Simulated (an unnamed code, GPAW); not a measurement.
# A 10-layer slab of Pt(110): converging a work function

How do cutoff, mesh, smearing and the dipole layer change the work function of a 10-layer slab of Pt(110)?

Calculated with GPAW 26.7.0 and the unnamed code; unnamed-code plane waves; slab in vacuum with a dipole correction, relaxation; PAW set soft_1, in the first sound run; inputs show where later runs differ.

This is a report of a sequence of runs, with most program output left out.

**1. The structure**

The cell holds 10 atoms: 10 Pt. Cell: a = 3.920 Å, b = 2.772 Å, c = 30.473 Å, α = 90.0°, β = 90.0°, γ = 90.0°. Vacuum lies along c.

**2. Relaxation**

Forces are removed first; all later runs use this geometry. The lowest 5 atoms are held at bulk positions and keep their forces.

input.yaml reads:

```yaml
crystal:
  lattice:
    - [3.92, 0.0, 0.0]
    - [0.0, 2.7718585823, 0.0]
    - [0.0, 0.0, 30.4733636201]
  atoms:
    - { symbol: Pt, position: [0.5, 0.5, 0.2953398946] }
    - { symbol: Pt, position: [0.0, 0.0, 0.340819918] }
    - { symbol: Pt, position: [0.5, 0.5, 0.3862999415] }
    - { symbol: Pt, position: [0.0, 0.0, 0.4317799649] }
    - { symbol: Pt, position: [0.5, 0.5, 0.4772599883] }
    - { symbol: Pt, position: [0.0, 0.0, 0.5227400117] }
    - { symbol: Pt, position: [0.5, 0.5, 0.5682200351] }
    - { symbol: Pt, position: [0.0, 0.0, 0.6137000585] }
    - { symbol: Pt, position: [0.5, 0.5, 0.659180082] }
    - { symbol: Pt, position: [0.0, 0.0, 0.7046601054] }
kpoints:
  mp_grid: { grid: [8, 11, 1] }
hamiltonian:
  xc: pbe
  pseudopotentials: { kind: paw, paw: { folder: soft_1 } }
scf:
  occupations: { method: fermi_dirac, width: 0.1 }
efield:
  axis: 3
  dipole_correction: true
  ramp_width: 0.05
relax:
  f_tol: 0.02
  max_steps: 60
  constraints: [{ sites: [0, 1, 2, 3, 4] }]
output:
  write_potential: true
  write_density: true
  volumetric_format: npy
```

On the command line:

```
$ dft run input.yaml --threads 4 --pin off --max-ram 8192MiB --backend cpu --events-out ev --progress --plain --runs-dir out
```

It took 2.8 min on 4 threads of AMD EPYC 7R43, shared host; peak memory 1.4 GiB; 11 min of CPU time.

The steps of the relaxation:

```tsv
step	energy less that of the first step (eV)	largest force component (eV/Å)
1	0.0000	1.1359
2	-0.0989	0.3082
3	-0.1147	0.0215
4	-0.1148	0.0017
```

The run keeps the 4 symmetry operations that it works with, so distortions that break them were not tested.

The atoms that moved most (Å):

```tsv
atom	dx	dy	dz	length
Pt9	0.000	0.000	0.260	0.260
Pt8	0.000	0.000	0.126	0.126
Pt10	0.000	0.000	0.112	0.112
Pt7	0.000	0.000	0.094	0.094
Pt6	0.000	0.000	0.068	0.068
```

Final coordinates:

```cif
data_structure
_symmetry_space_group_name_H-M 'P 1'
_symmetry_Int_Tables_number 1
_cell_length_a 3.9200
_cell_length_b 2.7719
_cell_length_c 30.4734
_cell_angle_alpha 90.000
_cell_angle_beta 90.000
_cell_angle_gamma 90.000
_cell_volume 331.11
loop_
_atom_site_label
_atom_site_type_symbol
_atom_site_fract_x
_atom_site_fract_y
_atom_site_fract_z
_atom_site_occupancy
Pt1 Pt 0.50000 0.50000 0.29534 1
Pt2 Pt 0.00000 0.00000 0.34082 1
Pt3 Pt 0.50000 0.50000 0.38630 1
Pt4 Pt 0.00000 0.00000 0.43178 1
Pt5 Pt 0.50000 0.50000 0.47726 1
Pt6 Pt 0.00000 0.00000 0.52497 1
Pt7 Pt 0.50000 0.50000 0.57132 1
Pt8 Pt 0.00000 0.00000 0.61785 1
Pt9 Pt 0.50000 0.50000 0.66770 1
Pt10 Pt 0.00000 0.00000 0.70834 1
```

Numbers from this step:

```yaml
free_energy: -125244.7130 eV
smearing_term_ts: 0.5922 eV
symmetry_operations: 4
upper_work_function: 5.314 eV
lower_work_function: 5.286 eV
dipole_along_the_normal: -0.001725 e·Å
dipole_field: -9.43e-4 V/Å
vacuum_level_above: 13.04 eV
vacuum_level_below: 13.01 eV
```

The electrostatic potential energy of an electron (with the applied field's), less the Fermi level, planar mean oscillates, so the rows of the table below give means over windows of 1.41 Å about each position, cut where the curve ends. Its maxima inside the range that stand out by 2 % of the span (Å: eV): 9.7: -9.97, 11.1: -10.6, 12.4: -10.6, 13.8: -10.5, 15.2: -9.02, 16.6: -9.86, 18.1: -9.77, 19.6: -7.69, 21.2: -13.0. Its minima: 9.0: -12.8, 10.4: -13.7, 11.7: -13.8, 13.1: -13.8, 14.5: -13.7, 15.9: -13.5, 17.4: -13.6, 18.8: -13.4, 20.5: -13.9, 21.4: -13.4.

Electrostatic potential energy of an electron (with the applied field's), less the Fermi level, planar mean against z; means over each step:

```tsv
z (Å)	electrostatic potential energy of an electron (with the applied field's), less the Fermi level, planar mean (eV)
0.70	5.29
2.11	5.29
3.52	5.29
4.93	5.28
6.34	5.23
7.75	2.48
9.16	-10.7
10.57	-12.0
11.98	-12.2
13.39	-12.1
14.80	-11.5
16.21	-11.7
17.62	-11.7
19.03	-11.0
20.44	-12.6
21.85	-8.52
23.26	4.54
24.67	5.30
26.08	5.31
27.49	5.32
28.90	5.32
30.31	5.31
```

The valence density, planar mean oscillates, so the rows of the table below give means over windows of 1.41 Å about each position, cut where the curve ends. Its maxima inside the range that stand out by 2 % of the span (Å: e/Å³): 9.0: 1.47, 10.4: 1.52, 11.7: 1.51, 13.1: 1.52, 14.5: 1.52, 15.9: 1.50, 17.4: 1.51, 18.8: 1.49, 20.3: 1.53, 21.6: 1.49. Its minima: 9.7: 0.842, 11.1: 0.849, 12.4: 0.840, 13.8: 0.832, 15.2: 0.737, 16.6: 0.805, 18.1: 0.799, 19.6: 0.655, 21.0: 1.09.

Table of valence density, planar mean by z; means over each step:

z (Å), valence density, planar mean (e/Å³) and a bar:
```
     4.93       0.00 
     6.34       0.00 
     7.75       0.15 ####
     9.16       1.14 ############################
    10.57       1.19 #############################
    11.98       1.19 #############################
    13.39       1.19 #############################
    14.80       1.15 ############################
    16.21       1.17 ############################
    17.62       1.17 ############################
    19.03       1.12 ###########################
    20.44       1.24 ##############################
    21.85       0.99 ########################
    23.26       0.04 #
    24.67       0.00 
    26.08       0.00
```

The relaxation lowered the energy of the cell by 0.115 eV.

**3. Plane waves, PBE**

The work function is the vacuum plateau of the electrostatic potential less the Fermi level; a dipole layer lets the two faces have plateaus of their own.

This step: GPAW, PAW setups; slab in vacuum (GPAW 26.7.0).

run.py reads:

```python
import json
import numpy as np
from ase import Atoms
from gpaw import GPAW, PW

slab = Atoms(
    ['Pt', 'Pt', 'Pt', 'Pt', 'Pt', 'Pt', 'Pt', 'Pt', 'Pt', 'Pt'],
    positions=[
        [1.96000, 1.38593, 9.00000],
        [0.00000, 0.00000, 10.38593],
        [1.96000, 1.38593, 11.77186],
        [0.00000, 0.00000, 13.15779],
        [1.96000, 1.38593, 14.54372],
        [0.00000, 0.00000, 15.99761],
        [1.96000, 1.38593, 17.41007],
        [0.00000, 0.00000, 18.82795],
        [1.96000, 1.38593, 20.34707],
        [0.00000, 0.00000, 21.58563]],
    cell=[[3.92, 0.0, 0.0], [0.0, 2.77186, 0.0], [0.0, 0.0, 30.47336]],
    pbc=[True, True, False])

slab.calc = GPAW(mode=PW(400), xc='PBE', kpts={'size': (8, 11, 1), 'gamma': True},
                 occupations={'name': 'fermi-dirac', 'width': 0.1}, nbands='160%',
                 convergence={'density': 1e-05}, maxiter=200,
                 poissonsolver={'dipolelayer': 'xy'},
                 symmetry={'tolerance': 1e-3}, txt='slab.txt')
result = {}
energy = slab.get_potential_energy()
fermi = slab.calc.get_fermi_level()
v = slab.calc.get_electrostatic_potential().mean((0, 1)) - fermi
n = slab.calc.get_pseudo_density().mean((0, 1))
L = slab.cell[2, 2]
z = np.arange(len(v)) * L / len(v)
low, high = slab.positions[:, 2].min(), slab.positions[:, 2].max()
below, above = np.interp([low - 6.8, high + 6.8], z, v)
slopes = [np.interp(x, z, np.gradient(v, z)) for x in (low - 6.8, high + 6.8)]
eps = np.array([[slab.calc.get_eigenvalues(k, s) for k in range(len(slab.calc.get_ibz_k_points()))]
                for s in range(slab.calc.get_number_of_spins())]) - fermi
top, bottom = eps[eps < 0].max(), eps[eps > 0].min()
dipole = slab.get_dipole_moment()[2]
print(f'energy {energy:.4f} eV, Fermi level {fermi:.4f} eV, dipole {dipole:.5f} e A')
print(f'potential 6.8 A off the faces, from the Fermi level: lower {below:.4f} eV, upper {above:.4f} eV')
print(f'slope of the potential there: lower {slopes[0]:.5f}, upper {slopes[1]:.5f} eV/A')
print(f'nearest levels on the mesh: {top:.4f} and {bottom:.4f} eV')
print('magnetic moment', round(slab.get_magnetic_moment(), 3))
result.update(energy=energy, fermi=fermi, dipole=dipole, below=below, above=above, slopes=slopes, edges=[top, bottom],
              z=z.tolist(), v=v.tolist(), n=n.tolist(), positions=slab.positions.tolist(),
              forces=slab.get_forces(apply_constraint=False).tolist(), moments=slab.get_magnetic_moments().tolist())
json.dump(result, open('result.json', 'w'))
```

On the command line:

```
$ OMP_NUM_THREADS=1 OPENBLAS_NUM_THREADS=1 python run.py
```

Numbers from this step:

- dipole along the normal: -0.001801 e·Å
- levels nearest the Fermi level on the mesh: -0.005377, 0.002754 eV from the Fermi level
- upper work function: 5.283 eV
- lower work function: 5.254 eV

The electrostatic potential energy of an electron (without an applied field's), less the Fermi level, planar mean oscillates, so the rows of the table below give means over windows of 1.38 Å about each position, cut where the curve ends. Its maxima inside the range that stand out by 2 % of the span (Å: eV): 9.7: -7.85, 11.1: -8.39, 12.5: -8.39, 13.9: -8.31, 15.2: -7.15, 16.7: -7.76, 18.1: -7.69, 19.6: -6.06, 21.0: -10.7. Its minima: 9.0: -14.8, 10.4: -15.9, 11.7: -16.0, 13.1: -16.0, 14.5: -15.8, 16.0: -15.7, 17.5: -15.7, 18.8: -15.6, 20.4: -16.0, 21.6: -15.4.

Electrostatic potential energy of an electron (without an applied field's), less the Fermi level, planar mean against z; means over each step:

z (Å), electrostatic potential energy of an electron (without an applied field's), less the Fermi level, planar mean (eV) and a bar from the least value:
```
     0.69        5.3 ##############################
     2.07        5.3 ##############################
     3.45        5.3 ##############################
     4.83        5.3 ##############################
     6.21        5.2 ##############################
     7.59        3.7 ###########################
     8.97      -10.0 ####
    10.35      -12.0 
    11.73      -12.2 
    13.11      -12.2 
    14.49      -11.9 #
    15.87      -11.6 #
    17.25      -11.8 #
    18.63      -11.5 #
    20.01      -11.2 ##
    21.39      -12.2 
    22.77        2.3 #########################
    24.15        5.2 ##############################
    25.53        5.3 ##############################
    26.91        5.3 ##############################
    28.29        5.3 ##############################
    29.67        5.3 ##############################
```

The pseudo valence density, planar mean oscillates, so the rows of the table below give means over windows of 1 Å about each position, cut where the curve ends. Its maxima inside the range that stand out by 2 % of the span (Å: e/Å³): 9.1: 1.47, 10.4: 1.56, 11.9: 1.53, 13.1: 1.56, 14.6: 1.54, 16.1: 1.51, 17.4: 1.54, 18.8: 1.55, 20.3: 1.56, 21.6: 1.54. Its minima: 9.7: 0.651, 11.0: 0.656, 12.5: 0.643, 13.8: 0.669, 15.2: 0.587, 16.7: 0.619, 18.2: 0.630, 19.7: 0.556, 21.0: 0.796.

The pseudo valence density, planar mean by z; means over each step:

```tsv
z (Å)	pseudo valence density, planar mean (e/Å³)
5	4.2e-5
6	6.5e-4
7	0.0106
8	0.196
9	1.13
10	1.04
11	0.935
12	1.13
13	1.16
14	0.956
15	0.958
16	1.18
17	1.01
18	0.911
19	1.12
20	1.02
21	1.09
22	0.818
23	0.0598
24	0.00319
25	2.1e-4
26	1.4e-5
```

Force by atom:

```tsv
atom	x (eV/Å)	y (eV/Å)	z (eV/Å)	size
Pt1	0.00	0.00	0.43	0.43
Pt2	0.00	0.00	-1.11	1.11
Pt3	0.00	0.00	-0.08	0.08
Pt4	0.00	0.00	0.39	0.39
Pt5	0.00	0.00	0.38	0.38
Pt6	0.00	0.00	0.00	0.00
Pt7	0.00	0.00	0.00	0.00
Pt8	0.00	0.00	0.01	0.01
Pt9	0.00	0.00	-0.03	0.03
Pt10	0.00	0.00	0.00	0.00
```

The potential is flat to 1.1e-4 eV/Å where it is read, so the vacuum is wide enough. The geometry is the other program's minimum; here the largest force on a free atom is 0.029 eV/Å.

**4. Cutoff 200**

The cutoff limits how sharply the smooth valence waves can vary, which tells mostly near the atoms.

run.py, as its differences from that of step 3:

```diff
@@ -21,3 +21,3 @@
 
-slab.calc = GPAW(mode=PW(400), xc='PBE', kpts={'size': (8, 11, 1), 'gamma': True},
+slab.calc = GPAW(mode=PW(200), xc='PBE', kpts={'size': (8, 11, 1), 'gamma': True},
                  occupations={'name': 'fermi-dirac', 'width': 0.1}, nbands='160%',
```

The run finished. A setting was moved off its sound value on purpose, so it serves as a test and not as the result.

The fault put into the input: a cutoff under that of the base run: the energy of the cell lies 10 eV from the base value (ecut = 200).

Side by side:

```tsv
quantity	this run	sound run	difference
upper work function (eV)	5.3519	5.2829	0.0690
lower work function (eV)	5.3086	5.2540	0.0545
```

The two runs differ clearly in the upper work function: 5.35 eV against 5.28 eV.

**5. Cutoff 300**

run.py, as its differences from that of step 4:

```diff
@@ -21,3 +21,3 @@
 
-slab.calc = GPAW(mode=PW(200), xc='PBE', kpts={'size': (8, 11, 1), 'gamma': True},
+slab.calc = GPAW(mode=PW(300), xc='PBE', kpts={'size': (8, 11, 1), 'gamma': True},
                  occupations={'name': 'fermi-dirac', 'width': 0.1}, nbands='160%',
```

The run finished. A setting was moved off its sound value on purpose, so it serves as a test and not as the result.

The fault put into the input: a cutoff under that of the base run: the energy of the cell lies 3.0 eV from the base value (ecut = 300).

Side by side:

```tsv
quantity	this run	sound run	difference
upper work function (eV)	5.3039	5.2829	0.0210
lower work function (eV)	5.2755	5.2540	0.0215
```

**6. Cutoff 700: ecut = 700**

run.py, as its differences from that of step 5:

```diff
@@ -21,3 +21,3 @@
 
-slab.calc = GPAW(mode=PW(300), xc='PBE', kpts={'size': (8, 11, 1), 'gamma': True},
+slab.calc = GPAW(mode=PW(700), xc='PBE', kpts={'size': (8, 11, 1), 'gamma': True},
                  occupations={'name': 'fermi-dirac', 'width': 0.1}, nbands='160%',
```

This step gave:

* dipole along the normal: -0.001744 e·Å
* levels nearest the Fermi level on the mesh: -0.005564, 0.002316 eV from the Fermi level
* lower work function: 5.253 eV

The electrostatic potential energy of an electron (without an applied field's), less the Fermi level, planar mean oscillates, so the rows of the table below give means over windows of 1.41 Å about each position, cut where the curve ends. Its maxima inside the range that stand out by 2 % of the span (Å: eV): 9.7: -7.76, 11.0: -8.40, 12.5: -8.40, 13.8: -8.46, 15.2: -7.14, 16.7: -7.76, 18.1: -7.80, 19.6: -6.05, 21.0: -10.6. Its minima: 9.0: -14.9, 10.4: -15.9, 11.8: -16.1, 13.1: -16.0, 14.5: -15.8, 16.0: -15.7, 17.4: -15.8, 18.8: -15.6, 20.4: -16.1, 21.5: -15.5.

Electrostatic potential energy of an electron (without an applied field's), less the Fermi level, planar mean against z; means over each step:

z (Å), electrostatic potential energy of an electron (without an applied field's), less the Fermi level, planar mean (eV) and a bar from the least value:
```
     0.70        5.3 ##############################
     2.11        5.3 ##############################
     3.52        5.3 ##############################
     4.93        5.3 ##############################
     6.34        5.2 ##############################
     7.75        2.7 ##########################
     9.16      -10.7 ###
    10.57      -12.0 #
    11.98      -12.1 #
    13.39      -12.1 #
    14.80      -11.5 ##
    16.21      -11.7 #
    17.62      -11.7 #
    19.03      -11.0 ##
    20.44      -12.5 
    21.85       -8.7 ######
    23.26        4.5 #############################
    24.67        5.3 ##############################
    26.08        5.3 ##############################
    27.49        5.3 ##############################
    28.90        5.3 ##############################
    30.31        5.3 ##############################
```

The pseudo valence density, planar mean oscillates, so the rows of the table below give means over windows of 1.45 Å about each position, cut where the curve ends. Its maxima inside the range that stand out by 2 % of the span (Å: e/Å³): 9.0: 1.52, 10.3: 1.54, 11.8: 1.57, 13.2: 1.55, 14.5: 1.56, 16.0: 1.55, 17.4: 1.56, 18.9: 1.54, 20.3: 1.56, 21.6: 1.54. Its minima: 9.7: 0.648, 11.1: 0.647, 12.4: 0.648, 13.9: 0.642, 15.3: 0.589, 16.8: 0.630, 18.1: 0.623, 19.5: 0.550, 21.0: 0.795.

Pseudo valence density, planar mean against z; means over each step:

```tsv
z (Å)	pseudo valence density, planar mean (e/Å³)
5.07	6.8e-5
6.52	0.00358
7.97	0.243
9.42	1.05
10.87	1.07
12.32	1.08
13.77	1.08
15.22	1.01
16.67	1.05
18.12	1.05
19.57	0.953
21.02	1.20
22.47	0.355
23.92	0.00533
25.37	9.8e-5
```

Force by atom:

```tsv
atom	x (eV/Å)	y (eV/Å)	z (eV/Å)	size
Pt1	0.00	0.00	0.43	0.43
Pt2	0.00	0.00	-1.10	1.10
Pt3	0.00	0.00	-0.08	0.08
Pt4	0.00	0.00	0.39	0.39
Pt5	0.00	0.00	0.38	0.38
Pt6	0.00	0.00	0.00	0.00
Pt7	0.00	0.00	0.00	0.00
Pt8	0.00	0.00	0.01	0.01
Pt9	0.00	0.00	-0.03	0.03
Pt10	0.00	0.00	0.00	0.00
```

The upper face's work function is 5.283 eV, against 5.283 eV in the first plane-wave PBE run at this geometry.

**7. K mesh 3×4**

The mesh in the plane samples the bands: a metal's Fermi level needs it dense, and band edges must lie on it.

run.py, as its differences from that of step 6:

```diff
@@ -21,3 +21,3 @@
 
-slab.calc = GPAW(mode=PW(700), xc='PBE', kpts={'size': (8, 11, 1), 'gamma': True},
+slab.calc = GPAW(mode=PW(400), xc='PBE', kpts={'size': (3, 4, 1), 'gamma': True},
                  occupations={'name': 'fermi-dirac', 'width': 0.1}, nbands='160%',
```

The run finished with changed settings (kpts = [3, 4]); it serves as a test.

The two runs compared:

```tsv
quantity	this run	sound run	difference
upper work function (eV)	5.2632	5.2829	-0.0198
lower work function (eV)	5.2642	5.2540	0.0101
```

**8. K mesh 5×7**

run.py, as its differences from that of step 7:

```diff
@@ -21,3 +21,3 @@
 
-slab.calc = GPAW(mode=PW(400), xc='PBE', kpts={'size': (3, 4, 1), 'gamma': True},
+slab.calc = GPAW(mode=PW(400), xc='PBE', kpts={'size': (5, 7, 1), 'gamma': True},
                  occupations={'name': 'fermi-dirac', 'width': 0.1}, nbands='160%',
```

The run finished with changed settings (kpts = [5, 7]); it serves as a test.

Side by side:

```tsv
quantity	this run	sound run	difference
upper work function (eV)	5.2885	5.2829	0.00557
lower work function (eV)	5.2582	5.2540	0.00419
```

**9. K mesh 12×16: kpts = [12, 16]**

run.py, as its differences from that of step 8:

```diff
@@ -21,3 +21,3 @@
 
-slab.calc = GPAW(mode=PW(400), xc='PBE', kpts={'size': (5, 7, 1), 'gamma': True},
+slab.calc = GPAW(mode=PW(400), xc='PBE', kpts={'size': (12, 16, 1), 'gamma': True},
                  occupations={'name': 'fermi-dirac', 'width': 0.1}, nbands='160%',
```

This step gave:

| Property | Result |
| --- | --- |
| dipole along the normal | -0.001908 e·Å |
| levels nearest the Fermi level on the mesh | -0.002246, 9.23e-4 eV from the Fermi level |
| upper work function | 5.285 eV |
| lower work function | 5.254 eV |

The upper face's work function is 5.285 eV, against 5.283 eV in the first plane-wave PBE run at this geometry.

[end of part 1 of 2]

[Logs are printed without paths, hosts, clocks, repeated set-up lines and the standing remarks that a program may print on its own settings, such as how far it seeks lower states.]

[Hosts, paths, dates, database ids (printed as entryN), source tags and the programs' standing remarks are cut or masked in the printed files.]
